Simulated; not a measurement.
# Simulated STM of Pt(100)-p(2x2)-S, hollow site, part 2 of 2

Wanted: filled- and empty-state images of Pt(100)-p(2x2)-S, hollow site.

Plane-wave DFT, PBE-D3(BJ), built-in PAW (the session's first sound run).

So far. Step 2 (Relaxation): The work function of the upper face is 5.30 eV. Step 3 (Band densities for the images): Over the biases and setpoints the corrugation runs from 0.49 to 1.1 Å.

### 4. The same run with other settings

A run with a changed input: it repeats the earlier run that gave the images with kpoints.mp_grid.grid from [12, 12, 1] to [3, 3, 1]; its output block differs too.

input.yaml reads:

```yaml
crystal:
  lattice:
    - [5.5437171645, 0.0, 0.0]
    - [0.0, 5.5437171645, 0.0]
    - [0.0, 0.0, 24.3628432149]
  atoms:
    - { symbol: Pt, position: [0.25, 0.25, 0.3488919551] }
    - { symbol: Pt, position: [0.25, 0.75, 0.3488919551] }
    - { symbol: Pt, position: [0.75, 0.25, 0.3488919551] }
    - { symbol: Pt, position: [0.75, 0.75, 0.3488919551] }
    - { symbol: Pt, position: [0.0, 0.0, 0.4293423353] }
    - { symbol: Pt, position: [0.0, 0.5, 0.4293423353] }
    - { symbol: Pt, position: [0.5, 0.0, 0.4293423353] }
    - { symbol: Pt, position: [0.5, 0.5, 0.4293423353] }
    - { symbol: Pt, position: [0.25, 0.25, 0.5083802216] }
    - { symbol: Pt, position: [0.25, 0.75, 0.5100695284] }
    - { symbol: Pt, position: [0.75, 0.25, 0.5100695284] }
    - { symbol: Pt, position: [0.75, 0.75, 0.5136871089] }
    - { symbol: Pt, position: [-0.0035475409, -0.0035475409, 0.5935920424] }
    - { symbol: Pt, position: [-0.0035475409, 0.5035475409, 0.5935920424] }
    - { symbol: Pt, position: [0.5035475409, -0.0035475409, 0.5935920424] }
    - { symbol: Pt, position: [0.5035475409, 0.5035475409, 0.5935920424] }
    - { symbol: S, position: [0.25, 0.25, 0.6454490021] }
kpoints:
  mp_grid: { grid: [3, 3, 1] }
hamiltonian:
  xc: pbe
  dispersion: d3bj
scf:
  occupations: { method: fermi_dirac, width: 0.05 }
  convergence: { dr2_threshold: 1.0e-09 }
  n_extra_bands: 33
efield:
  axis: 3
  dipole_correction: true
  ramp_position: 0.97
  ramp_width: 0.06
output:
  band_densities: [{ e_range: [-0.7, 0] }, { e_range: [0, 0.7] }]
  write_potential: true
  write_density: true
  volumetric_format: npy
```

Launch:

```bash
> dft run input.yaml --threads 8 --pin off --max-ram 12288MiB --backend cpu --events-out ev --progress --plain --runs-dir out
```

It took 9.9 s on 8 threads of Arm Neoverse V2, shared host; peak memory 1.9 GiB.

| quantity | this run | earlier run | difference |
| --- | --- | --- | --- |
| work function, upper face (eV) | 5.285 | 5.296 | -0.011 |
| work function, lower face (eV) | 5.632 | 5.674 | -0.042 |
| dipole along the normal (e·Å) | 0.05889 | 0.06411 | -0.0052 |
| decay constant at -0.7 V (Å⁻¹) | 1.432 | 1.398 | 0.035 |
| corrugation at -0.7 V, setpoint from 2.5 Å (Å) | 1.149 | 1.047 | 0.10 |
| decay constant at +0.7 V (Å⁻¹) | 1.242 | 1.251 | -0.0092 |
| corrugation at +0.7 V, setpoint from 2.5 Å (Å) | 1.198 | 1.069 | 0.13 |

What moves beyond 0.01 in its unit (for the dipole 0.5 % and 5e-5 e·Å, for corrugations under 0.1 Å a tenth of their size): dipole along the normal (-0.00522 e·Å), corrugation at +0.7 V, setpoint from 2.5 Å (+0.129 Å), corrugation at -0.7 V, setpoint from 2.5 Å (+0.103 Å), work function, lower face (-0.0418 eV) and decay constant at -0.7 V (+0.0349 Å⁻¹), among others.

The change shows in the results, which are not taken further.

### 5. A changed input: scf.mixing.preconditioner = "none"

Another changed input: it repeats the earlier run that gave the images with scf.mixing.preconditioner to none; its output block differs too.

input.yaml, as its differences from that of step 4:

```diff
@@ -24,3 +24,3 @@
 kpoints:
-  mp_grid: { grid: [3, 3, 1] }
+  mp_grid: { grid: [12, 12, 1] }
 hamiltonian:
@@ -32,2 +32,3 @@
   n_extra_bands: 33
+  mixing: { preconditioner: none }
 efield:
```

Run time: 2.6 min. Hardware: 8 threads; peak memory 6.8 GiB; 21 min of CPU time.

Numbers from this step:

```yaml
dipole_along_the_normal: 0.06409 e·Å
step_between_the_vacuum_levels: -0.3773 eV
```

Tip height over the top atom over a1 and a2. Constant current at the density 4.400e-05 e/Å^3, sample bias -0.7 V.

Values in Å, 12 rows by 16 columns, each cell a mean:
```
2.28 2.29 2.31 2.32 2.33 2.32 2.31 2.29 2.28 2.27 2.25 2.23 2.23 2.24 2.25 2.27
2.23 2.20 2.15 2.10 2.08 2.11 2.16 2.20 2.24 2.24 2.24 2.23 2.22 2.23 2.24 2.24
2.20 2.16 2.09 2.02 1.99 2.03 2.10 2.17 2.21 2.23 2.23 2.22 2.21 2.22 2.23 2.23
2.22 2.17 2.11 2.05 2.03 2.06 2.12 2.18 2.22 2.24 2.23 2.22 2.22 2.22 2.23 2.24
2.26 2.25 2.24 2.22 2.22 2.23 2.24 2.25 2.26 2.26 2.25 2.23 2.23 2.24 2.25 2.26
2.34 2.39 2.46 2.50 2.52 2.49 2.45 2.38 2.32 2.28 2.25 2.22 2.22 2.23 2.25 2.28
2.46 2.60 2.71 2.78 2.80 2.77 2.69 2.58 2.42 2.29 2.21 2.17 2.15 2.17 2.22 2.31
2.57 2.73 2.85 2.92 2.95 2.91 2.83 2.71 2.50 2.31 2.16 2.08 2.06 2.09 2.18 2.34
2.62 2.80 2.92 2.99 3.01 2.98 2.90 2.77 2.55 2.32 2.13 2.02 1.99 2.03 2.15 2.36
2.60 2.77 2.89 2.96 2.98 2.95 2.87 2.74 2.53 2.32 2.14 2.05 2.03 2.06 2.17 2.35
2.51 2.65 2.77 2.84 2.86 2.83 2.75 2.63 2.45 2.30 2.19 2.14 2.12 2.14 2.21 2.32
2.39 2.49 2.57 2.64 2.66 2.63 2.56 2.47 2.36 2.28 2.24 2.21 2.20 2.21 2.24 2.29
```
Columns: a1 from 0 to 0.95; rows upwards: a2 from 0 to 0.95.

Tip height over the top atom over a1 and a2. Constant current at the density 6.552e-05 e/Å^3, sample bias +0.7 V.

Ten even steps from '_' (1.95 Å) to '@' (3.02 Å):
```
::--====++++++====--::::..............::
::::::----------::::::..................
............................______......
....______________........__________....
..__________________......__________....
....______________........__________....
............................______......
::::::----------::::::..................
::--====++++++====--::::..............::
--==++**********++==--::::..........::::
==++**##########**++==--::....__....::--
++**##%%%%%%%%%%##**++==::..______..::==
**##%%%%@@@@@@%%%%##**==--..______..--==
**##%%@@@@@@@@@@%%##**++--..______..--++
**##%%@@@@@@@@@@%%##**++--..______..--++
**##%%@@@@@@@@@@%%##**++--..______..--++
**##%%%%@@@@@@%%%%##**==--..______..--==
++**##%%%%%%%%%%##**++==::..______..::==
==++**##########**++==--::....__....::--
--==++**********++==--::::..........::::
```
Columns: a1 from 0 to 0.95; rows upwards: a2 from 0 to 0.95.

| quantity | this run | earlier run | difference |
| --- | --- | --- | --- |
| work function, upper face (eV) | 5.296 | 5.296 | 5.7e-5 |
| work function, lower face (eV) | 5.674 | 5.674 | -7.5e-5 |
| dipole along the normal (e·Å) | 0.06409 | 0.06411 | -2.2e-5 |
| decay constant at -0.7 V (Å⁻¹) | 1.398 | 1.398 | -6.6e-6 |
| corrugation at -0.7 V, setpoint from 2.5 Å (Å) | 1.047 | 1.047 | -9.1e-7 |
| decay constant at +0.7 V (Å⁻¹) | 1.251 | 1.251 | -1.8e-5 |
| corrugation at +0.7 V, setpoint from 2.5 Å (Å) | 1.069 | 1.069 | -1.5e-6 |

Nothing in the table moves by 0.01 in its unit (for the dipole 0.5 % and 5e-5 e·Å). The run took 32 SCF cycles against 15.

### 6. Results

```yaml
work_function: 5.30 eV
filled_states_sample_bias_minus_0p2_v_setpoint_the_mean_density_at_2p5_a: corrugation 1.1 Å, highest over S
filled_states_sample_bias_minus_0p2_v_setpoint_the_mean_density_at_4_a: corrugation 0.71 Å, highest over S
filled_states_sample_bias_minus_0p7_v_setpoint_the_mean_density_at_2p5_a: corrugation 1.0 Å, highest over S
filled_states_sample_bias_minus_0p7_v_setpoint_the_mean_density_at_4_a: corrugation 0.66 Å, highest over S
filled_states_sample_bias_minus_1p5_v_setpoint_the_mean_density_at_2p5_a: corrugation 1.0 Å, highest over S
filled_states_sample_bias_minus_1p5_v_setpoint_the_mean_density_at_4_a: corrugation 0.64 Å, highest over S
empty_states_sample_bias_plus_0p2_v_setpoint_the_mean_density_at_2p5_a: corrugation 1.1 Å, highest over S
empty_states_sample_bias_plus_0p2_v_setpoint_the_mean_density_at_4_a: corrugation 0.61 Å, highest over S
empty_states_sample_bias_plus_0p7_v_setpoint_the_mean_density_at_2p5_a: corrugation 1.1 Å, highest over S
empty_states_sample_bias_plus_0p7_v_setpoint_the_mean_density_at_4_a: corrugation 0.68 Å, highest over S
empty_states_sample_bias_plus_1p5_v_setpoint_the_mean_density_at_2p5_a: corrugation 0.99 Å, highest over S
empty_states_sample_bias_plus_1p5_v_setpoint_the_mean_density_at_4_a: corrugation 0.49 Å, highest over S
```

What this shows: The bright spots lie over S in the filled states and over S in the empty states, with corrugations from 0.49 to 1.1 Å. Between 3 and 5 Å the density falls as exp(−2κz) with κ from 1.22 to 1.42 Å⁻¹, so the current drops by a factor of 11 to 17 per ångström. The Tersoff-Hamann model takes an s-wave tip and leaves out forces between tip and sample. Images nearer than 3 Å are at the edge of what it can describe. The in-plane cell was held at the value typed in, not relaxed. Spin-orbit coupling is left out, which matters for the bands of elements this heavy.

[Logs are printed without paths, hosts, clocks, repeated set-up lines and the standing remarks that a program may print on its own settings, such as how far it seeks lower states.]

[Hosts, paths, dates, database ids (printed as entryN), source tags and the programs' standing remarks are cut or masked in the printed files.]
